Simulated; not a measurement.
# Zinc-blende AlN, displaced supercell (64 atoms): support functions against a reference

Aim: test how closely localised support functions follow the reference on zinc-blende AlN, displaced supercell (64 atoms), and at what cost. A setting counts as converged where the r.m.s. difference of forces stays under 1 % of the r.m.s. force.

Program: an electronic-structure code. Level of theory: Kohn-Sham DFT, PBE, PAW (set soft_2), plane waves. Results are calculated unless marked as measured.

This is a report of a sequence of runs, with most program output left out.

**1. Starting point**

The cell holds 64 atoms: 32 Al and 32 N. Its edges and angles: a = 8.761 Å, b = 8.761 Å, c = 8.760 Å, α = 90.0°, β = 90.0°, γ = 88.3°. It derives from AlN (zinc-blende), repeated 2×2×2. Zinc-blende AlN (a = 4.38 Å), 2 x 2 x 2 conventional cells, xy shear strain +3 %; every coordinate displaced by a Gaussian of 0.03 Å.

As a file:

```xyz
64
Lattice="8.7600 0.1314 0.0000 0.1314 8.7600 0.0000 0.0000 0.0000 8.7600" Properties=species:S:1:pos:R:3 pbc="T T T"
Al    0.0286    0.0049    8.7481
N     1.0943    1.1932    1.1095
Al    0.0644    2.1883    2.1879
N     1.1312    3.2646    3.2426
Al    2.3136    8.7837    2.1477
N     3.3411    1.1120    3.3102
Al    2.2706    2.2331    8.7388
N     3.3656    3.3881    1.1049
Al    8.7504    0.1426    4.3909
N     1.0557    1.0823    5.4254
Al    0.0455    2.1886    6.5932
N     1.2132    3.2948    7.6192
Al    2.1802    0.0651    6.5669
N     3.3246    1.0903    7.7016
Al    2.2517    2.1409    4.4082
N     3.3562    3.3152    5.4734
Al    8.8188    4.4775    0.0342
N     1.1489    5.4907    1.0807
Al    8.8155    6.6036    2.1576
N     1.2157    7.6424    3.3060
Al    2.2789    4.3932    2.2328
N     3.3910    5.5314    3.2609
Al    2.2741    6.6211    0.0115
N     3.3481    7.6898    1.1229
Al    0.0804    4.3580    4.3753
N     1.2058    5.4903    5.5193
Al    8.8576    6.7432    6.6071
N     1.2658    7.6936    7.6501
Al    2.2597    4.4145    6.5961
N     3.3518    5.5662    7.6248
Al    2.3085    6.6220    4.3454
N     3.4202    7.6936    5.4925
Al    4.6010    8.8233    0.0396
N     5.4713    1.1636    1.1107
Al    4.4223    2.1834    2.2021
N     5.5355    3.3013    3.2543
Al    6.6621    8.8380    2.1692
N     7.7114    1.2076    3.2918
Al    6.6009    2.2662    0.0512
N     7.7301    3.3762    1.0718
Al    4.3886    0.1167    4.4364
N     5.4945    1.1576    5.5137
Al    4.4445    2.2833    6.5609
N     5.4999    3.4036    7.7004
Al    6.5228    0.1711    6.5399
N     7.7006    1.1610    7.6378
Al    6.6013    2.2754    4.3927
N     7.7056    3.3836    5.4679
Al    4.4708    4.4528    0.0089
N     5.5563    5.5677    1.1307
Al    4.4728    6.6305    2.1917
N     5.5804    7.7897    3.3507
Al    6.6053    4.4947    2.2291
N     7.7231    5.6067    3.2754
Al    6.6845    6.6686    0.0086
N     7.8235    7.7831    1.0638
Al    4.5270    4.4404    4.3744
N     5.5782    5.5022    5.4690
Al    4.4373    6.6977    6.5283
N     5.6091    7.7122    7.6725
Al    6.6367    4.4850    6.6294
N     7.7206    5.6384    7.6851
Al    6.7058    6.7112    4.3486
N     7.7689    7.8300    5.5032
```

Limits known from the start: The Brillouin zone is sampled at Γ only, in a cell whose shortest periodic width is 9 Å.

**2. Plane-wave single point**

The first run fixes the reference, at a cutoff of 420 eV.

The input, input.yaml:

```yaml
crystal:
  lattice:
    - [8.76, 0.1314, 0.0]
    - [0.1314, 8.76, 0.0]
    - [0.0, 0.0, 8.76]
  atoms:
    - { symbol: Al, position: [0.00326, 0.00051, 0.99864] }
    - { symbol: "N", position: [0.1229, 0.13437, 0.12666] }
    - { symbol: Al, position: [0.00361, 0.24975, 0.24976] }
    - { symbol: "N", position: [0.12357, 0.37082, 0.37016] }
    [... 54 atom lines left out ...]
    - { symbol: Al, position: [0.49518, 0.75715, 0.74524] }
    - { symbol: "N", position: [0.62724, 0.87098, 0.87586] }
    - { symbol: Al, position: [0.7501, 0.50074, 0.75678] }
    - { symbol: "N", position: [0.87189, 0.63057, 0.87729] }
    - { symbol: Al, position: [0.75418, 0.75481, 0.49642] }
    - { symbol: "N", position: [0.87365, 0.88073, 0.62822] }
kpoints:
  mp_grid: { grid: [1, 1, 1] }
hamiltonian:
  xc: pbe
scf:
  occupations: { method: fermi_dirac, width: 0.025 }
output:
  forces: true
  stress: true
  populations: true
  dos:
    method: { smearing: { sigma: 0.15 } }
    de: 0.1
    projected: { site_lists: { Al: [Al], "N": ["N"] } }
  eigenvalues: true
  write_density: true
  write_potential: true
  volumetric_format: npy
```

Command:

```
> dft run input.yaml --threads 4 --pin off --max-ram 8192MiB --backend cpu --events-out ev --progress --plain --runs-dir out
```

It took 4 s on 4 threads of Arm Neoverse V2, shared host; peak memory 0.68 GiB.

The run gave:

```
free energy                                      : -29571.3477 eV
free energy per atom                             : -462.0523 eV/atom
SCF cycles                                       : 7
pressure                                         : 4.009 GPa
r.m.s. force component                           : 0.7631 eV/Å
longest force                                    : 3.108 eV/Å
Fermi energy                                     : 8.585 eV
gap (highest filled to lowest empty level) : 3.072 eV
spilling of the projection                       : 0.007548
```

The r.m.s. force component of 0.76 eV/Å and the pressure of 4.0 GPa set the scale for the differences below.

**3. Support functions medium**

With localised support functions most steps grow linearly with size, though the diagonalisation grows faster unless the density matrix is cut; this run measures error and cost at this size.

This step: Kohn-Sham DFT, PBE, PAW (set soft_2), localised support functions (medium).

input.yaml, the sections that differ from step 2:

```yaml
scf:
  occupations: { method: fermi_dirac, width: 0.025 }
  eigensolver: { kind: { support_functions: { accuracy: medium } } }
  max_iter: 150
output:
  forces: true
  eigenvalues: true
# crystal, kpoints, hamiltonian: as in step 2
```

It took 45 s on 4 threads; peak memory 2.2 GiB; 3 min of CPU time.

The program notes that the band table was not solved further than the SCF left it and it switched symmetry off.

Keys that differ from the reference: support_functions.accuracy = "medium" and scf.max_iter = 150.

Forces differ from the reference by 0.28 meV/Å r.m.s., 0.037 % of their size, well within a tolerance of 1 %; the energy by -2.7 meV/atom.

**4. Support functions low**

The cell is solved in localised support functions.

This step: Kohn-Sham DFT, PBE, PAW (set soft_2), localised support functions (low).

input.yaml, the sections that differ from step 3:

```yaml
scf:
  occupations: { method: fermi_dirac, width: 0.025 }
  eigensolver: { kind: { support_functions: { accuracy: low } } }
  max_iter: 150
# crystal, kpoints, hamiltonian, output: as in step 3
```

Wall time 42 s (4 threads); peak memory 2.2 GiB.

Keys that differ from the reference: support_functions.accuracy = "low" and scf.max_iter = 150.

Forces differ from the reference by 0.28 meV/Å r.m.s., 0.037 % of their size, well within a tolerance of 1 %; the energy by -2.7 meV/atom.

**5. Support functions high**

This step: Kohn-Sham DFT, PBE, PAW (set soft_2), localised support functions (high).

input.yaml, the sections that differ from step 4:

```yaml
scf:
  occupations: { method: fermi_dirac, width: 0.025 }
  eigensolver: { kind: { support_functions: { accuracy: high } } }
  max_iter: 150
# crystal, kpoints, hamiltonian, output: as in step 4
```

Elapsed: 2.3 min, on 4 threads; peak memory 3.8 GiB.

Keys that differ from the reference: support_functions.accuracy = "high" and scf.max_iter = 150.

Forces differ from the reference by 0.29 meV/Å r.m.s., 0.039 % of their size, well within a tolerance of 1 %; the energy by -2.8 meV/atom.

**6. Support functions medium, radius 3.35 Å**

The radius confines each support function; a larger one gives more freedom and more work per atom.

This step: Kohn-Sham DFT, PBE, PAW (set soft_2), localised support functions (medium).

input.yaml, the sections that differ from step 5:

```yaml
scf:
  occupations: { method: fermi_dirac, width: 0.025 }
  eigensolver: { kind: { support_functions: { accuracy: medium, radius: 3.35 } } }
  max_iter: 150
# crystal, kpoints, hamiltonian, output: as in step 5
```

Run time: 44 s. Hardware: 4 threads; peak memory 2.1 GiB; 2.8 min of CPU time.

Keys that differ from the reference: support_functions.accuracy = "medium", support_functions.radius = 3.35 and scf.max_iter = 150.

Forces differ from the reference by 0.31 meV/Å r.m.s., 0.040 % of their size, well within a tolerance of 1 %; the energy by -2.7 meV/atom.

**7. Support functions medium, radius 3.63 Å**

input.yaml, the sections that differ from step 6:

```yaml
scf:
  occupations: { method: fermi_dirac, width: 0.025 }
  eigensolver: { kind: { support_functions: { accuracy: medium, radius: 3.63 } } }
  max_iter: 150
# crystal, kpoints, hamiltonian, output: as in step 6
```

Elapsed: 51 s, on 4 threads; peak memory 2.3 GiB.

Keys that differ from the reference: support_functions.accuracy = "medium", support_functions.radius = 3.63 and scf.max_iter = 150.

Forces differ from the reference by 0.29 meV/Å r.m.s., 0.038 % of their size, well within a tolerance of 1 %; the energy by -2.7 meV/atom.

**8. Support functions medium, radius 3.87 Å**

input.yaml, the sections that differ from step 7:

```yaml
scf:
  occupations: { method: fermi_dirac, width: 0.025 }
  eigensolver: { kind: { support_functions: { accuracy: medium, radius: 3.87 } } }
  max_iter: 150
# crystal, kpoints, hamiltonian, output: as in step 7
```

It took 63 s on 4 threads; peak memory 2.6 GiB; 4.1 min of CPU time.

Keys that differ from the reference: support_functions.accuracy = "medium", support_functions.radius = 3.87 and scf.max_iter = 150.

Forces differ from the reference by 0.30 meV/Å r.m.s., 0.039 % of their size, well within a tolerance of 1 %; the energy by -2.7 meV/atom.

**9. Support functions medium, radius 4.15 Å**

input.yaml, the sections that differ from step 8:

```yaml
scf:
  occupations: { method: fermi_dirac, width: 0.025 }
  eigensolver: { kind: { support_functions: { accuracy: medium, radius: 4.15 } } }
  max_iter: 150
# crystal, kpoints, hamiltonian, output: as in step 8
```

The job ended after 86 s (4 threads; peak memory 3.1 GiB).

Keys that differ from the reference: support_functions.accuracy = "medium", support_functions.radius = 4.15 and scf.max_iter = 150.

Forces differ from the reference by 0.29 meV/Å r.m.s., 0.038 % of their size, well within a tolerance of 1 %; the energy by -2.7 meV/atom.

**10. Support functions medium, radius 4.66 Å**

input.yaml, the sections that differ from step 9:

```yaml
scf:
  occupations: { method: fermi_dirac, width: 0.025 }
  eigensolver: { kind: { support_functions: { accuracy: medium, radius: 4.66 } } }
  max_iter: 150
# crystal, kpoints, hamiltonian, output: as in step 9
```

The job ended after 2.1 min (4 threads; peak memory 3.8 GiB).

Keys that differ from the reference: support_functions.accuracy = "medium", support_functions.radius = 4.66 and scf.max_iter = 150.

Forces differ from the reference by 0.29 meV/Å r.m.s., 0.038 % of their size, well within a tolerance of 1 %; the energy by -2.7 meV/atom.

**11. Support functions medium, radius 5.18 Å**

input.yaml, the sections that differ from step 10:

```yaml
scf:
  occupations: { method: fermi_dirac, width: 0.025 }
  eigensolver: { kind: { support_functions: { accuracy: medium, radius: 5.18 } } }
  max_iter: 150
# crystal, kpoints, hamiltonian, output: as in step 10
```

The job ended after 3.7 min (4 threads; peak memory 5 GiB).

Keys that differ from the reference: support_functions.accuracy = "medium", support_functions.radius = 5.18 and scf.max_iter = 150.

Forces differ from the reference by 0.29 meV/Å r.m.s., 0.038 % of their size, well within a tolerance of 1 %; the energy by -2.7 meV/atom.

**12. Other settings**

Changed here: scf.occupations.method = "tetrahedron" and scf.occupations.width removed.

This step: Kohn-Sham DFT, PBE, PAW (set soft_2), plane waves.

input.yaml, the sections that differ from step 11:

```yaml
scf:
  occupations: { method: tetrahedron }
output:
  forces: true
  stress: true
  populations: true
  dos:
    method: { smearing: { sigma: 0.08 } }
    de: 0.1
    projected: { site_lists: { Al: [Al], "N": ["N"] } }
  eigenvalues: true
# crystal, kpoints, hamiltonian: as in step 11
```

Wall time 3.8 s (4 threads); peak memory 0.68 GiB.

Notices of the run: tetrahedra set aside.

The program set the tetrahedra aside and kept another filling, so they aren't tested. Forces differ from the reference by 0.005 meV/Å r.m.s., 7.0e-4 % of their size.

**13. The ladder side by side**

Each row is set against the plane-wave reference (Kohn-Sham DFT, PBE, PAW (set soft_2), plane waves; r.m.s. force component 0.763 eV/Å). Energies are set beside the reference only for runs with its functional, potentials and electron count. Times are for 4 threads of Arm Neoverse V2, shared host. The reference's time includes the DOS, the stress and grids, which some other runs skip.

| run | Δ force, r.m.s. (meV/Å) | share of r.m.s. force (%) | Δ energy (meV/atom) | Δ pressure (GPa) | Δ gap (eV) | cycles | time | host memory (GiB) |
| --- | --- | --- | --- | --- | --- | --- | --- | --- |
| reference | - | - | - | - | - | 7 | 4 s | 0.68 |
| support functions medium | 0.281 | 0.0368 | -2.72 | - | -3.0e-4 | 11 | 45 s | 2.2 |
| support functions low | 0.285 | 0.0374 | -2.72 | - | -0.001 | 9 | 42 s | 2.2 |
| support functions high | 0.295 | 0.0386 | -2.75 | - | -2.0e-4 | 13 | 2.3 min | 3.8 |
| support functions medium, radius 3.35 Å | 0.306 | 0.0401 | -2.72 | - | -2.0e-4 | 11 | 44 s | 2.1 |
| support functions medium, radius 3.63 Å | 0.294 | 0.0385 | -2.72 | - | -4.0e-4 | 11 | 51 s | 2.3 |
| support functions medium, radius 3.87 Å | 0.299 | 0.0392 | -2.72 | - | -5.0e-4 | 11 | 63 s | 2.6 |
| support functions medium, radius 4.15 Å | 0.289 | 0.0379 | -2.72 | - | -2.0e-4 | 12 | 86 s | 3.1 |
| support functions medium, radius 4.66 Å | 0.294 | 0.0385 | -2.72 | - | -5.0e-4 | 11 | 2.1 min | 3.8 |
| support functions medium, radius 5.18 Å | 0.294 | 0.0385 | -2.72 | - | -4.0e-4 | 11 | 3.7 min | 5.0 |
| scf.occupations.method = "tetrahedron" and scf.occupations.width removed | 0.005 | 7.0e-4 | 0 | 0 | 0 | 7 | 3.8 s | 0.68 |

(Continued in part 2 of 2.)

[Logs are printed without paths, hosts, clocks, repeated set-up lines and the standing remarks that a program may print on its own settings, such as how far it seeks lower states.]

[Hosts, paths, dates, database ids (printed as entryN), source tags and the programs' standing remarks are cut or masked in the printed files.]
